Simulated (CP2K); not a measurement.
# Near-edge X-ray absorption of 2-cyanothiophene by TDDFT, part 2 of 2

Wanted: line positions and strengths at the S L₂,₃ edge of 2-cyanothiophene.

CP2K 2026.2; core excitations of 2-cyanothiophene by linear-response TDDFT with core-valence separation.

So far. Step 2 (Geometry): The optimisation converged. Bond lengths (Å): N1–C2 1.169, C2–C3 1.412, C3–C4 1.388, C3–S7 1.736, C4–C5 1.415, C5–C6 1.380, C6–S7 1.711, C–H 1.086. Step 4 (GW2X correction, S L₂,₃ edge): The lowest line over the strength cut lies at 167.35 eV, against 164.46 eV (PBEh(45%), aug-cc-pVDZ).

### 5. Another basis, S L₂,₃ edge

Level of this step: core excitations by linear-response TDDFT with core-valence separation, all-electron GAPW, PBEh(45%), spin-orbit coupling (CP2K).

Changed: basis from aug-cc-pVDZ to pc-1.

File run.inp:

```
&GLOBAL
  PROJECT mol
  RUN_TYPE ENERGY
  PRINT_LEVEL LOW
  PREFERRED_DIAG_LIBRARY SCALAPACK
&END GLOBAL
&FORCE_EVAL
  &DFT
    BASIS_SET_FILE_NAME EMSL_BASIS_SETS
    POTENTIAL_FILE_NAME POTENTIAL
    AUTO_BASIS RI_XAS MEDIUM
    CHARGE 0
    &MGRID
      CUTOFF 300
      REL_CUTOFF 50
      NGRIDS 5
    &END MGRID
    &QS
      METHOD GAPW
    &END QS
    &POISSON
      PERIODIC NONE
      PSOLVER WAVELET
    &END POISSON
    &SCF
      SCF_GUESS ATOMIC
      EPS_SCF 1.0E-07
      MAX_SCF 60
    &END SCF
    &RELATIVISTIC
      METHOD ZORA
      ZORA_TYPE MP
      TRANSFORMATION ATOM
    &END RELATIVISTIC
    &XC
      &XC_FUNCTIONAL
        &HYB_GGA_XC_PBEH
          _BETA 0.45
        &END HYB_GGA_XC_PBEH
      &END XC_FUNCTIONAL
      &HF
        FRACTION 0.45
        &MEMORY
          MAX_MEMORY 4800
        &END MEMORY
      &END HF
    &END XC
    &XAS_TDP
      &DONOR_STATES
        DEFINE_EXCITED BY_INDEX
        ATOM_LIST 7
        STATE_TYPES 2p
        N_SEARCH 11
        LOCALIZE
      &END DONOR_STATES
      TAMM_DANCOFF T
      N_EXCITED 16
      EXCITATIONS RCS_SINGLET
      EXCITATIONS RCS_TRIPLET
      SOC
      GRID S 150 200
      &KERNEL
        RI_REGION 3
        &XC_FUNCTIONAL
          &HYB_GGA_XC_PBEH
            _BETA 0.45
          &END HYB_GGA_XC_PBEH
        &END XC_FUNCTIONAL
        &EXACT_EXCHANGE
          FRACTION 0.45
        &END EXACT_EXCHANGE
      &END KERNEL
    &END XAS_TDP
    &LOCALIZE
    &END LOCALIZE
  &END DFT
  &SUBSYS
    &CELL
      ABC 14 14 14
      PERIODIC NONE
    &END CELL
    &TOPOLOGY
      &CENTER_COORDINATES
      &END CENTER_COORDINATES
    &END TOPOLOGY
    &COORD
      N     3.399874   -0.629993    0.578947
      C     2.278426   -0.348120    0.407988
      C     0.920522   -0.018264    0.204704
      C    -0.071877   -0.824402   -0.336432
      C    -1.328398   -0.176297   -0.383502
      C    -1.279660    1.107838    0.119334
      S     0.289970    1.536348    0.649315
      H     0.118733   -1.838921   -0.677163
      H    -2.237084   -0.633292   -0.767891
      H    -2.090505    1.825103    0.204700
    &END COORD
    &KIND N
      BASIS_SET pc-1
      POTENTIAL ALL
    &END KIND
    &KIND C
      BASIS_SET pc-1
      POTENTIAL ALL
    &END KIND
    &KIND S
      BASIS_SET pc-1
      POTENTIAL ALL
    &END KIND
    &KIND H
      BASIS_SET pc-1
      POTENTIAL ALL
    &END KIND
  &END SUBSYS
&END FORCE_EVAL
```

On the command line:

```sh
$ OMP_NUM_THREADS=2 cp2k.psmp -i run.inp -o run.out
```

Numbers of over 12 decimals in the logs are rounded to 6 here.

Output:

```text
 [... SCF ...]
 Total energy:                                              -646.493995
 [...]
  # Start of calculations for donor state of type 2p for atom   7 of kind S
    The following localized MO(s) have been associated with the donor state(s)
    based on the overlap with the components of a minimal STO basis:
                                             Spin   MO index     overlap(sum)
                                                1          9          1.65081
[...]
1        11      1.000
    Calculations done:
    First singlet XAS excitation energy (eV):                163.857065
    First triplet XAS excitation energy (eV):                163.551809
    First SOC XAS excitation energy (eV):                    163.241109
  !===========================================================================!
  !     End of TDDFPT driven X-rays absorption spectroscopy calculations      !
  !===========================================================================!
 ENERGY| Total FORCE_EVAL ( QS ) energy [hartree]           -646.493995
```

Run time: 48 s. Hardware: 2 threads of Arm Neoverse V2, shared host; peak memory 1.5 GiB; 74 s of CPU time.

The lowest line over the strength cut lies at 163.78 eV, against 164.46 eV (PBEh(45%), aug-cc-pVDZ).

```tsv
atom	energy (eV)	states	strength, one atom
S7 (bonded to 2 C)	163.78	1	0.0026
	164.12	1	0.0019
	164.88	1	0.0022
	165.28	1	0.0060
```

### 6. A changed run, S L₂,₃ edge

In this try the input is made faulty on purpose, to show what that does.

File run.inp:

```
&GLOBAL
  PROJECT mol
  RUN_TYPE ENERGY
  PRINT_LEVEL LOW
  PREFERRED_DIAG_LIBRARY SCALAPACK
&END GLOBAL
&FORCE_EVAL
  &DFT
    BASIS_SET_FILE_NAME EMSL_BASIS_SETS
    POTENTIAL_FILE_NAME POTENTIAL
    AUTO_BASIS RI_XAS MEDIUM
    CHARGE 0
    &MGRID
      CUTOFF 300
      REL_CUTOFF 50
      NGRIDS 5
    &END MGRID
    &QS
      METHOD GAPW
    &END QS
    &POISSON
      PERIODIC NONE
      PSOLVER WAVELET
    &END POISSON
    &SCF
      SCF_GUESS ATOMIC
      EPS_SCF 1.0E-07
      MAX_SCF 60
    &END SCF
    &RELATIVISTIC
      METHOD ZORA
      ZORA_TYPE MP
      TRANSFORMATION ATOM
    &END RELATIVISTIC
    &XC
      &XC_FUNCTIONAL
        &HYB_GGA_XC_PBEH
          _BETA 0.45
        &END HYB_GGA_XC_PBEH
      &END XC_FUNCTIONAL
      &HF
        FRACTION 0.45
        &MEMORY
          MAX_MEMORY 4800
        &END MEMORY
      &END HF
    &END XC
    &XAS_TDP
      &DONOR_STATES
        DEFINE_EXCITED BY_INDEX
        ATOM_LIST 7
        STATE_TYPES 2p
        N_SEARCH 11
        LOCALIZE
      &END DONOR_STATES
      TAMM_DANCOFF T
      N_EXCITED 16
      EXCITATIONS RCS_SINGLET
      EXCITATIONS RCS_TRIPLET
      SOC
      GRID S 150 200
      &KERNEL
        RI_REGION 3
        &XC_FUNCTIONAL
          &HYB_GGA_XC_PBEH
            _BETA 0.45
          &END HYB_GGA_XC_PBEH
        &END XC_FUNCTIONAL
        &EXACT_EXCHANGE
          FRACTION 0.45
        &END EXACT_EXCHANGE
      &END KERNEL
    &END XAS_TDP
    &LOCALIZE
    &END LOCALIZE
  &END DFT
  &SUBSYS
    &CELL
      ABC 14 14 14
      PERIODIC NONE
    &END CELL
    &TOPOLOGY
      &CENTER_COORDINATES
      &END CENTER_COORDINATES
    &END TOPOLOGY
    &COORD
      N     3.399874   -0.629993    0.578947
      C     2.278426   -0.348120    0.407988
      C     0.920522   -0.018264    0.204704
      C    -0.071877   -0.824402   -0.336432
      C    -1.328398   -0.176297   -0.383502
      C    -1.279660    1.107838    0.119334
      S     0.289970    1.536348    0.649315
      H     0.118733   -1.838921   -0.677163
      H    -2.237084   -0.633292   -0.767891
      H    -2.090505    1.825103    0.204700
    &END COORD
    &KIND N
      BASIS_SET 3-21G*
      POTENTIAL ALL
    &END KIND
    &KIND C
      BASIS_SET 3-21G*
      POTENTIAL ALL
    &END KIND
    &KIND S
      BASIS_SET 3-21G*
      POTENTIAL ALL
    &END KIND
    &KIND H
      BASIS_SET 3-21G*
      POTENTIAL ALL
    &END KIND
  &END SUBSYS
&END FORCE_EVAL
```

Output:

```text
 [... SCF ...]
 Total energy:                                              -643.110752
 [...]
  # Start of calculations for donor state of type 2p for atom   7 of kind S
    The following localized MO(s) have been associated with the donor state(s)
    based on the overlap with the components of a minimal STO basis:
                                             Spin   MO index     overlap(sum)
                                                1          9          1.64755
[...]
1        11      1.000
    Calculations done:
    First singlet XAS excitation energy (eV):                162.684260
    First triplet XAS excitation energy (eV):                162.353412
    First SOC XAS excitation energy (eV):                    162.100360
  !===========================================================================!
  !     End of TDDFPT driven X-rays absorption spectroscopy calculations      !
  !===========================================================================!
 ENERGY| Total FORCE_EVAL ( QS ) energy [hartree]           -643.110752
```

Wall time 41 s (2 threads); peak memory 1.5 GiB; 61 s of CPU time.

The input has a fault: the basis is far too small. The lowest line over the strength cut lies at 162.30 eV, against 164.46 eV (PBEh(45%), aug-cc-pVDZ).

```tsv
atom	energy (eV)	states	strength, one atom
S7 (bonded to 2 C)	162.30	2	0.0007
	162.39	1	0.0004
	162.42	1	0.0025
	162.76	1	0.0020
```

### 7. The S L₂,₃ edge level by level

```tsv
level	exact exchange (%)	S7 (eV)
PBEh(45%)	45	164.6
PBEh(45%) + GW2X	45	167.5
```

First maxima of the broadened partial spectra.

### 8. Results

- S L₂,₃ edge, leading lines, PBEh(45%) + GW2X: S7 168.75 eV

Not shown: BHandHLYP at the S L₂,₃ edge, which gave a spurious low root or one that runs against the share of exact exchange. Lines are vertical, at one geometry, with no vibrational structure. GW2X ionisation energies and lines can be off by 1 to 2 eV either way, and a good line position may hide errors that cancel. Rydberg lines, and the discretised continuum above threshold, depend on the basis and the box.

[Banner, clock and machine lines of the logs are left out without a mark of their own.]

[Logs are printed without paths, hosts, clocks, repeated set-up lines and the standing remarks that a program may print on its own settings, such as how far it seeks lower states.]

[Hosts, paths, dates, database ids (printed as entryN), source tags and the programs' standing remarks are cut or masked in the printed files.]
